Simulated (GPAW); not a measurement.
# Sc3SnC (Pm-3m): the C K absorption edge

What does one-electron theory with a core hole give for the C K edge of Sc3SnC (Pm-3m)?

Calculated with GPAW 26.7.0; X-ray absorption from dipole matrix elements to empty bands, plane-wave PAW LDA.

## 1. Starting point

Symmetry: Pm-3m, No. 221, cubic system. The conventional cell has a = 4.530 Å, b = 4.530 Å, c = 4.530 Å, α = 90.00°, β = 90.00°, γ = 90.00°. Sn has 12 Sc at 3.20 Å nearest. Nearest to Sc lie 2 C at 2.27 Å and 4 Sn at 3.20 Å and 8 Sc at 3.20 Å. Nearest to C lie 6 Sc at 2.27 Å. Farther neighbours are not listed.

As a file:

```xyz
5
Lattice="4.5303 0.0000 0.0000 0.0000 4.5303 0.0000 0.0000 0.0000 4.5303" Properties=species:S:1:pos:R:3 pbc="T T T"
Sn    0.0000    0.0000    0.0000
Sc    2.2651    0.0000    2.2651
Sc    2.2651    2.2651    0.0000
Sc    0.0000    2.2651    2.2651
C     2.2651    2.2651    2.2651
```

## 2. Ground state of the crystal

A plain self-consistent run shows whether there is a gap, which decides the set-up of the core-hole run.

File scf.py:

```python
import numpy as np
from ase import Atoms
from ase.parallel import parprint, paropen
from gpaw import GPAW, PW, FermiDirac, Mixer, MixerDif, setup_paths
from gpaw.test import gen
setup_paths.insert(0, '.')
gen('C', name='nch1s', xcname='LDA', corehole=(1, 0, 0), write_xml=True)
from gpaw.mpi import world
world.barrier()

atoms = Atoms('SnSc3C',
    cell=[[4.53027743, 0, 0],
     [0, 4.53027743, 0],
     [0, 0, 4.53027743]],
    scaled_positions=[[0, 0, 0],
     [0.5, 0, 0.5],
     [0.5, 0.5, 0],
     [0, 0.5, 0.5],
     [0.5, 0.5, 0.5]],
    pbc=True)
atoms.calc = calc = GPAW(legacy_gpaw=True, mode=PW(430, force_complex_dtype=True), xc='LDA', setups={4: 'nch1s'},
    kpts={'size': (6, 6, 6), 'gamma': True}, occupations=FermiDirac(0.05),
    charge=0, mixer=Mixer(0.1, 5, 50), maxiter=150,
    convergence={'density': 0.0001, 'eigenstates': 1e-6}, txt='scf.txt')
energy = atoms.get_potential_energy() + calc.get_reference_energy()
ef = calc.get_fermi_level()
out = dict(energy=energy, fermi=ef, forces=atoms.get_forces().tolist())
parprint(f'all-electron energy {energy:.4f} eV, Fermi level {ef:.4f} eV')
ev = np.array([[calc.get_eigenvalues(k, s) for k in range(len(calc.get_ibz_k_points()))] for s in range(calc.get_number_of_spins())])
out['homo'], out['lumo'], out['counts'] = ev[ev < ef].max(), ev[ev > ef].min(), sorted(set((ev < ef).sum((0, 2)).tolist()))
out['filled'] = (ev[:, 0] < ef).sum(1).tolist()
import json
with paropen('out.json', 'w') as f:
    json.dump(out, f)
```

Command:

```sh
$ OMP_NUM_THREADS=1 mpirun -n 4 gpaw python scf.py
```

Numbers of over 12 decimals in the logs are rounded to 6 here.

The log of the run:

```text
Input parameters:
  convergence: {density: 0.0001,
                eigenstates: 1e-06}
  kpts: {gamma: True,
         size: (6, 6, 6)}
  maxiter: 150
  mixer: {backend: pulay,
          beta: 0.1,
          method: separate,
          nmaxold: 5,
          weight: 50}
  mode: {ecut: 430.0,
         force_complex_dtype: True,
         name: pw}
  occupations: {fixmagmom: False,
                name: fermi-dirac,
                width: 0.05}
  setups: {4: nch1s}

Initialize ...

[... PAW data sets ...]

Reference energy: -231109.273995  # eV

Spin-paired calculation

[... convergence settings ...]
Symmetries present (total): 48
  [... symmetry matrices ...]

216 k-points: 6 x 6 x 6 Monkhorst-Pack grid + [1/12,1/12,1/12]
20 k-points in the irreducible part of the Brillouin zone
       k-points in crystal coordinates                weights
   0:     0.00000000    0.00000000    0.00000000          1/216
   1:     0.16666667    0.00000000    0.00000000          6/216
   2:     0.16666667    0.16666667    0.00000000         12/216
   3:     0.16666667    0.16666667    0.16666667          8/216
   4:     0.33333333    0.00000000    0.00000000          6/216
   5:     0.33333333    0.16666667    0.00000000         24/216
   6:     0.33333333    0.16666667    0.16666667         24/216
   7:     0.33333333    0.33333333    0.00000000         12/216
   8:     0.33333333    0.33333333    0.16666667         24/216
   9:     0.33333333    0.33333333    0.33333333          8/216
          ...
  19:     0.50000000    0.50000000    0.50000000          1/216

Wave functions: Plane wave expansion
  Cutoff energy: 430.000 eV
  Number of coefficients (min, max): 1856, 1924
  Pulay-stress correction: 0.000000 eV/Ang^3 (de/decut=0.000000)
  Using FFTW library
  Wavefunction extrapolation:
    Improved wavefunction reuse through dual PAW basis

Occupation numbers: Fermi-Dirac:
  width: 0.0500  # eV

Eigensolver
   Davidson(niter=2)

Densities:
  Coarse grid: 24*24*24 grid
  Fine grid: 48*48*48 grid
  Total Charge: 0.000000

Density mixing:
  Method: separate
  Backend: pulay
  Linear mixing parameter: 0.1
  old densities: 5
  Width of damping distribution: 1.1
  Damping of long wavelength oscillations: 50

[... Hamiltonian set-up ...]
Number of atoms: 5
Number of atomic orbitals: 52
Number of bands in calculation: 35
Number of valence electrons: 51
Bands to converge: occupied

... initialized

Initializing position-dependent things.

Density initialized from atomic densities
Creating initial wave functions:
  35 bands from LCAO basis set

Positions:
   0 Sn     0.000000    0.000000    0.000000    ( 0.0000,  0.0000,  0.0000)
   1 Sc     2.265139    0.000000    2.265139    ( 0.0000,  0.0000,  0.0000)
   2 Sc     2.265139    2.265139    0.000000    ( 0.0000,  0.0000,  0.0000)
   3 Sc     0.000000    2.265139    2.265139    ( 0.0000,  0.0000,  0.0000)
   4 C      2.265139    2.265139    2.265139    ( 0.0000,  0.0000,  0.0000)

Unit cell:
           periodic     x           y           z      points  spacing
  1. axis:    yes    4.530277    0.000000    0.000000    24     0.1888
  2. axis:    yes    0.000000    4.530277    0.000000    24     0.1888
  3. axis:    yes    0.000000    0.000000    4.530277    24     0.1888

  Lengths:   4.530277   4.530277   4.530277
  Angles:   90.000000  90.000000  90.000000

Effective grid spacing dv^(1/3) = 0.1888

iter:   1   -38.484694
iter:   2   -36.240225   -0.10  -1.20
iter:   3   -34.584931   +0.40  -1.29
iter:   4   -34.660777   -0.48  -1.66
iter:   5   -34.708601   -0.69  -1.63
iter:   6   -34.845527   -0.70  -1.60
iter:   7   -34.858437   -1.15  -2.09
iter:   8   -34.851547c  -1.53  -2.09
iter:   9   -34.889470   -1.71  -2.09
iter:  10   -34.864701   -2.16  -2.06
iter:  11   -35.112796   -0.40  -2.06
iter:  12   -34.709489   -1.50  -1.90
iter:  13   -34.691389   -1.98  -2.43
iter:  14   -34.693400c  -2.42  -2.79
iter:  15   -34.693239c  -3.12  -2.83
iter:  16   -34.703222c  -2.43  -2.88
iter:  17   -34.700608c  -3.10  -2.67
iter:  18   -34.692485c  -2.87  -2.74
iter:  19   -34.693150c  -2.80  -3.32
[...]
iter:  28   -34.692952c  -5.09  -3.69
iter:  29   -34.692952c  -5.51  -3.91
iter:  30   -34.692948c  -6.10c -4.00
iter:  31   -34.692949c  -5.49  -3.99
iter:  32   -34.692947c  -5.69  -4.09c
iter:  33   -34.692946c  -5.97  -4.14c
iter:  34   -34.692943c  -6.26c -4.47c

Converged after 34 iterations.

Dipole moment: (-0.000000, -0.000000, 0.000000) |e|*Ang

Energy contributions relative to reference atoms: (reference = -231109.273995)

Kinetic:         +7.071305
Potential:       -7.189330
External:        +0.000000
XC:             -35.164363
Entropy (-ST):   -0.022253
Local:           +0.600571
SIC:             +0.000000
--------------------------
Free energy:    -34.704070
Extrapolated:   -34.692943

Showing only first 2 kpts
 Kpt  Band  Eigenvalues  Occupancy
  0    23      6.39379    2.00000
  0    24      6.94927    1.99996
  0    25      6.94927    1.99996
  0    26      6.94927    1.99996

  1    23      6.57831    2.00000
  1    24      6.57831    2.00000
  1    25      6.60019    2.00000
  1    26      7.02968    1.99978

Fermi level: 7.48519

No gap
No difference between direct/indirect transitions

Forces in eV/Ang:
  0 Sn   -0.00000    0.00000    0.00000
  1 Sc   -0.00000    0.00000    0.00000
  2 Sc    0.00000    0.00000    0.00000
  3 Sc    0.00000    0.00000    0.00000
  4 C     0.00000    0.00000    0.00000
Scalar-relativistic atomic LDA calculation for C (Carbon, Z=6)
Core hole in 1s state (1s occupation: 2.0)
300 radial gridpoints.
|------------------------------------------------|
|------------------------------------------------|
[... the atom generator's iteration count ...]

Energy contributions:
-------------------------
Kinetic:      +37.233774
XC:            -4.729621
Potential:    -69.944456
-------------------------
Total:        -37.440303

state      eigenvalue         ekin         rmax
-----------------------------------------------
1s^2.0 :    -9.951671    15.733548        0.175
2s^2.0 :    -0.501207     1.649369        1.216
2p^2.0 :    -0.198967     1.233970        1.191
-----------------------------------------------
(units: Bohr and Hartree)

Generating PAW setup
Kinetic energy of the core from tauc = 31.481335
Cutoffs:
rc(s)=1.200
rc(p)=1.200
rc(d)=1.200
rc(vbar)=1.080
rc(comp)=1.200
rc(nct)=1.200

Kinetic energy of the core states: 31.467096
Charge: 0.0
Core electrons: 2.0
Valence electrons: 4.0
Pseudo-core charge: 0.032813
Shape function alpha=6.944
Pseudo-electron charge 4.032078
state    eigenvalue         norm
--------------------------------
2s(2) :    -0.501207     1.045313
*s    :     0.498793
2p(2) :    -0.198967     0.954320
*p    :     0.801033
*d    :     0.000000
--------------------------------

Diagonalizing with gridspacing h=0.050

state   all-electron     PAW
-------------------------------
2s:      -0.501207    -0.501829
2p:      -0.198967    -0.199729
*d:                    0.045938
*f:                    0.074849
-------------------------------
all-electron energy -231143.9669 eV, Fermi level 7.4852 eV
```

The job ended after 17 s (4 MPI ranks of Intel Xeon Platinum 8488C (Sapphire Rapids), shared host; peak memory 0.2 GiB; 66 s of CPU time).

The mesh shows no gap, so the system is treated as a metal and the core electron is put at the Fermi level (neutral cell).

## 3. Spectrum without a core hole, C atom 5

This cheap baseline ignores the attraction of the hole: it shows the absorber's empty states as they are in the ground state. The data set with a hole of occupation 0 only carries the core orbital.

The absorber has 6 Sc at 2.27 Å (octahedral, site symmetry m-3m).

File xas.py:

```python
import numpy as np
from ase import Atoms
from ase.parallel import parprint, paropen
from gpaw import GPAW, PW, FermiDirac, Mixer, MixerDif, setup_paths
from gpaw.test import gen
setup_paths.insert(0, '.')
gen('C', name='nch1s', xcname='LDA', corehole=(1, 0, 0), write_xml=True)
from gpaw.mpi import world
world.barrier()

atoms = Atoms('SnSc3C',
    cell=[[4.53027743, 0, 0],
     [0, 4.53027743, 0],
     [0, 0, 4.53027743]],
    scaled_positions=[[0, 0, 0],
     [0.5, 0, 0.5],
     [0.5, 0.5, 0],
     [0, 0.5, 0.5],
     [0.5, 0.5, 0.5]],
    pbc=True)
atoms.calc = calc = GPAW(legacy_gpaw=True, mode=PW(430, force_complex_dtype=True), xc='LDA', setups={4: 'nch1s'},
    kpts={'size': (8, 8, 8), 'gamma': True}, occupations=FermiDirac(0.1),
    charge=0, mixer=Mixer(0.1, 5, 50), maxiter=150,
    convergence={'density': 0.0001, 'eigenstates': 1e-6}, txt='scf.txt')
energy = atoms.get_potential_energy() + calc.get_reference_energy()
ef = calc.get_fermi_level()
out = dict(energy=energy, fermi=ef, forces=atoms.get_forces().tolist())
parprint(f'all-electron energy {energy:.4f} eV, Fermi level {ef:.4f} eV')
ev = np.array([[calc.get_eigenvalues(k, s) for k in range(len(calc.get_ibz_k_points()))] for s in range(calc.get_number_of_spins())])
out['homo'], out['lumo'], out['counts'] = ev[ev < ef].max(), ev[ev > ef].min(), sorted(set((ev < ef).sum((0, 2)).tolist()))
out['filled'] = (ev[:, 0] < ef).sum(1).tolist()

from ase.units import Ha
from gpaw.xas import dipole_matrix_elements
nb = int(calc.get_number_of_electrons() / 2) + 73
top, nb = nb, nb + 8 + nb // 12
nscf = calc.fixed_density(kpts={'size': (7, 7, 7), 'gamma': True}, nbands=nb,
    convergence={'bands': top, 'eigenstates': 5e-3}, maxiter=60, txt='nscf.txt')
cell = atoms.cell.array
ops = [cell.T @ U.T @ np.linalg.inv(cell.T) for U in nscf.wfs.kd.symmetry.op_scc]
E = np.arange(-25, 34, 0.1)
fwhm = np.interp(E, [4, 25], [0.9, 3.5])
Y, X, zero, highest = 0, 0, 1e9, 1e9
for spin in range(nscf.get_number_of_spins()):
    wfs = nscf.wfs
    mine = wfs.bd.get_slice()  # this rank's bands
    A = dipole_matrix_elements(wfs.setups[4])
    eps = np.zeros((wfs.kd.nibzkpts, nb))
    d = np.zeros((3, A.shape[1], wfs.kd.nibzkpts, nb), complex)
    for kpt in wfs.kpt_u:
        if kpt.s == spin and 4 in kpt.P_ani:
            eps[kpt.k, mine] = kpt.eps_n * Ha
            d[:, :, kpt.k, mine] = (kpt.weight * wfs.nspins / 2) ** 0.5 * np.inner(A, kpt.P_ani[4])
    world.sum(eps)
    world.sum(d)
    T = np.einsum('amkn,bmkn->abkn', d, d.conj()).real
    T = sum(np.einsum('ai,ijkn,bj->abkn', R, T, R) for R in ops) / len(ops)
    empty = eps > ef
    zero, highest = min(zero, eps[empty].min()), min(highest, eps[:, top - 1].min())
    lines = [(eps, T, empty)] if spin == 0 else lines + [(eps, T, empty)]
for eps, T, empty in lines:
    f = np.einsum('aakn->akn', T).reshape(3, -1)
    x = eps.ravel() - zero
    w = np.interp(x, E, fwhm) / 2.35482
    g = np.exp(-0.5 * ((E[:, None] - x) / w) ** 2) / (w * (2 * np.pi) ** 0.5)
    Y = Y + (f * empty.ravel()) @ g.T
    X = X + (f * ~empty.ravel()) @ g.T
out.update(E=E.round(2).tolist(), xas=Y.tolist(), xes=X.tolist(), zero=zero, valid=highest - zero, nk=len(eps), nb=nb)
for i in range(0, len(E), 10):
    parprint(f'{E[i]:7.2f}', *(f'{v:10.3e}' for v in Y[:, i]))
import json
with paropen('out.json', 'w') as f:
    json.dump(out, f)
```

Command:

```sh
$ OMP_NUM_THREADS=1 mpirun -n 4 gpaw python xas.py
```

The log of the run:

```text
Input parameters:
  convergence: {density: 0.0001,
                eigenstates: 1e-06}
  kpts: {gamma: True,
         size: (8, 8, 8)}
  maxiter: 150
  mixer: {backend: pulay,
          beta: 0.1,
          method: separate,
          nmaxold: 5,
          weight: 50}
  mode: {ecut: 430.0,
         force_complex_dtype: True,
         name: pw}
  occupations: {fixmagmom: False,
                name: fermi-dirac,
[...]
*p    :     0.801033
*d    :     0.000000
--------------------------------

Diagonalizing with gridspacing h=0.050

state   all-electron     PAW
-------------------------------
2s:      -0.501207    -0.501829
2p:      -0.198967    -0.199729
*d:                    0.045938
*f:                    0.074849
-------------------------------
all-electron energy -231143.9724 eV, Fermi level 7.4764 eV
[...]
32.00  1.791e-04  1.791e-04  1.791e-04
  33.00  1.861e-04  1.861e-04  1.861e-04
[key lines of the parts left out:]
Converged after 31 iterations.
Dipole moment: (-0.000000, -0.000000, -0.000000) |e|*Ang
Free energy:    -34.738711
Fermi level: 7.47637
```

Elapsed: 38 s, on 4 MPI ranks; peak memory 0.27 GiB; 2.5 min of CPU time.

The C K spectrum, C atom 5, no core hole (energy from the lowest empty level; intensity scaled to a mean of 1 over the first 20 eV):

| E (eV) | intensity |
| --- | --- |
| -2.0 | 0.00 |
| -1.5 | 0.00 |
| -1.0 | 0.00 |
| -0.5 | 0.02 |
| 0.0 | 0.14 |
| 0.5 | 0.55 |
| 1.0 | 1.26 |
| 1.5 | 1.11 |
| 2.0 | 0.56 |
| 2.5 | 0.36 |
| 3.0 | 0.52 |
| 3.5 | 1.23 |
| 4.0 | 2.05 |
| 4.5 | 1.73 |
| 5.0 | 1.25 |
| 5.5 | 1.21 |
| 6.0 | 1.10 |
| 6.5 | 1.09 |
| 7.0 | 1.25 |
| 7.5 | 1.47 |
| 8.0 | 1.57 |
| 8.5 | 1.52 |
| 9.0 | 1.42 |
| 9.5 | 1.30 |
| 10.0 | 1.24 |
| 10.5 | 1.26 |
| 11.0 | 1.32 |
| 11.5 | 1.35 |
| 12.0 | 1.31 |
| 12.5 | 1.18 |
| 13.0 | 0.97 |
| 13.5 | 0.73 |
| 14.0 | 0.54 |
| 14.5 | 0.44 |
| 15.0 | 0.44 |
| 15.5 | 0.51 |
| 16.0 | 0.62 |
| 16.5 | 0.72 |
| 17.0 | 0.77 |
| 17.5 | 0.77 |
| 18.0 | 0.73 |
| 18.5 | 0.68 |
| 19.0 | 0.65 |
| 19.5 | 0.66 |
| 20.0 | 0.70 |
| 20.5 | 0.75 |
| 21.0 | 0.78 |
| 21.5 | 0.79 |
| 22.0 | 0.78 |
| 22.5 | 0.77 |
| 23.0 | 0.75 |
| 23.5 | 0.73 |
| 24.0 | 0.73 |
| 24.5 | 0.73 |
| 25.0 | 0.74 |
| 25.5 | 0.74 |
| 26.0 | 0.74 |
| 26.5 | 0.73 |
| 27.0 | 0.71 |
| 27.5 | 0.69 |
| 28.0 | 0.66 |
| 28.5 | 0.63 |
| 29.0 | 0.61 |
| 29.5 | 0.60 |
| 30.0 | 0.61 |
| 30.5 | 0.61 |
| 31.0 | 0.62 |
| 31.5 | 0.62 |
| 32.0 | 0.63 |

Main maxima below 24 eV (height): 1.2 eV (1.34), 4.1 eV (2.09), 8.0 eV (1.57), 11.5 eV (1.35), 17.3 eV (0.78) and 21.5 eV (0.79). A K edge sees empty p states; the first features are C p mixed into the empty d states of the Sc neighbours, and the broad ones above probably into the cations' higher empty bands.

The same matrix elements for filled bands give the C K emission of C atom 5 (ground-state approximation; energy from the lowest empty level, largest value 1):

| E (eV) | emission |
| --- | --- |
| -24.00 | 0.00 |
| -23.25 | 0.00 |
| -22.50 | 0.00 |
| -21.75 | 0.00 |
| -21.00 | 0.00 |
| -20.25 | 0.00 |
| -19.50 | 0.00 |
| -18.75 | 0.00 |
| -18.00 | 0.00 |
| -17.25 | 0.00 |
| -16.50 | 0.00 |
| -15.75 | 0.00 |
| -15.00 | 0.00 |
| -14.25 | 0.00 |
| -13.50 | 0.00 |
| -12.75 | 0.00 |
| -12.00 | 0.00 |
| -11.25 | 0.00 |
| -10.50 | 0.00 |
| -9.75 | 0.00 |
| -9.00 | 0.00 |
| -8.25 | 0.00 |
| -7.50 | 0.00 |
| -6.75 | 0.00 |
| -6.00 | 0.00 |
| -5.25 | 0.01 |
| -4.50 | 0.18 |
| -3.75 | 0.43 |
| -3.00 | 0.46 |
| -2.25 | 0.98 |
| -1.50 | 0.46 |
| -0.75 | 0.06 |
| 0.00 | 0.01 |
| 0.75 | 0.00 |
| 1.50 | 0.00 |
| 2.25 | 0.00 |
| 3.00 | 0.00 |

Emission maxima: -2.2 eV (1.00).

## 4. Reference energy of the supercell

The photon energy needs a difference of total energies, so the cell and mesh of the coming hole run are first run without a hole.

Changes to scf.py since step 2:

```diff
@@ -10,14 +10,19 @@
 
-atoms = Atoms('SnSc3C',
-    cell=[[4.53027743, 0, 0],
-     [0, 4.53027743, 0],
-     [0, 0, 4.53027743]],
+atoms = Atoms('Sn2Sc6C2',
+    cell=[[4.53027743, 0, 4.53027743],
+     [0, 4.53027743, 4.53027743],
+     [-4.53027743, 0, 4.53027743]],
     scaled_positions=[[0, 0, 0],
      [0.5, 0, 0.5],
+     [0.5, 0, 0],
+     [0, 0, 0.5],
+     [0, 0.5, 0.5],
      [0.5, 0.5, 0],
-     [0, 0.5, 0.5],
-     [0.5, 0.5, 0.5]],
+     [0, 0.5, 0],
+     [0.5, 0.5, 0.5],
+     [0.25, 0.5, 0.75],
+     [0.75, 0.5, 0.25]],
     pbc=True)
-atoms.calc = calc = GPAW(legacy_gpaw=True, mode=PW(430, force_complex_dtype=True), xc='LDA', setups={4: 'nch1s'},
-    kpts={'size': (6, 6, 6), 'gamma': True}, occupations=FermiDirac(0.05),
+atoms.calc = calc = GPAW(legacy_gpaw=True, mode=PW(430, force_complex_dtype=True), xc='LDA', setups={8: 'nch1s'},
+    kpts={'size': (6, 6, 6), 'gamma': True}, occupations=FermiDirac(0.1),
     charge=0, mixer=Mixer(0.1, 5, 50), maxiter=150,
```

Command:

```sh
$ OMP_NUM_THREADS=1 mpirun -n 4 gpaw python scf.py
```

The log of the run:

```text
Input parameters:
  convergence: {density: 0.0001,
                eigenstates: 1e-06}
  kpts: {gamma: True,
         size: (6, 6, 6)}
  maxiter: 150
  mixer: {backend: pulay,
          beta: 0.1,
          method: separate,
          nmaxold: 5,
          weight: 50}
  mode: {ecut: 430.0,
         force_complex_dtype: True,
         name: pw}
  occupations: {fixmagmom: False,
                name: fermi-dirac,
[...]
2s(2) :    -0.501207     1.045313
*s    :     0.498793
2p(2) :    -0.198967     0.954320
*p    :     0.801033
*d    :     0.000000
--------------------------------

Diagonalizing with gridspacing h=0.050

state   all-electron     PAW
-------------------------------
2s:      -0.501207    -0.501829
2p:      -0.198967    -0.199729
*d:                    0.045938
*f:                    0.074849
-------------------------------
all-electron energy -462287.9407 eV, Fermi level 7.4759 eV
[key lines of the parts left out:]
Converged after 33 iterations.
Dipole moment: (-0.000000, -0.000000, -0.000000) |e|*Ang
Free energy:    -69.474778
Fermi level: 7.47587
```

Elapsed: 41 s, on 4 MPI ranks; peak memory 0.29 GiB.

Reference energy: -462287.941 eV with the cores included.

[end of part 1 of 3]

[Banner, clock and machine lines of the logs are left out without a mark of their own.]

[Logs are printed without paths, hosts, clocks, repeated set-up lines and the standing remarks that a program may print on its own settings, such as how far it seeks lower states.]

[Hosts, paths, dates, database ids (printed as entryN), source tags and the programs' standing remarks are cut or masked in the printed files.]

[Lists of maxima count a maximum above −3 eV only where it reaches 4 % of the highest in the window and stands out from its surroundings by 2 % of it (1.5 % where it reaches 55 %); shoulders and weaker maxima are passed over, and of the rest the first, up to two pre-edge ones and the few strongest are named.]
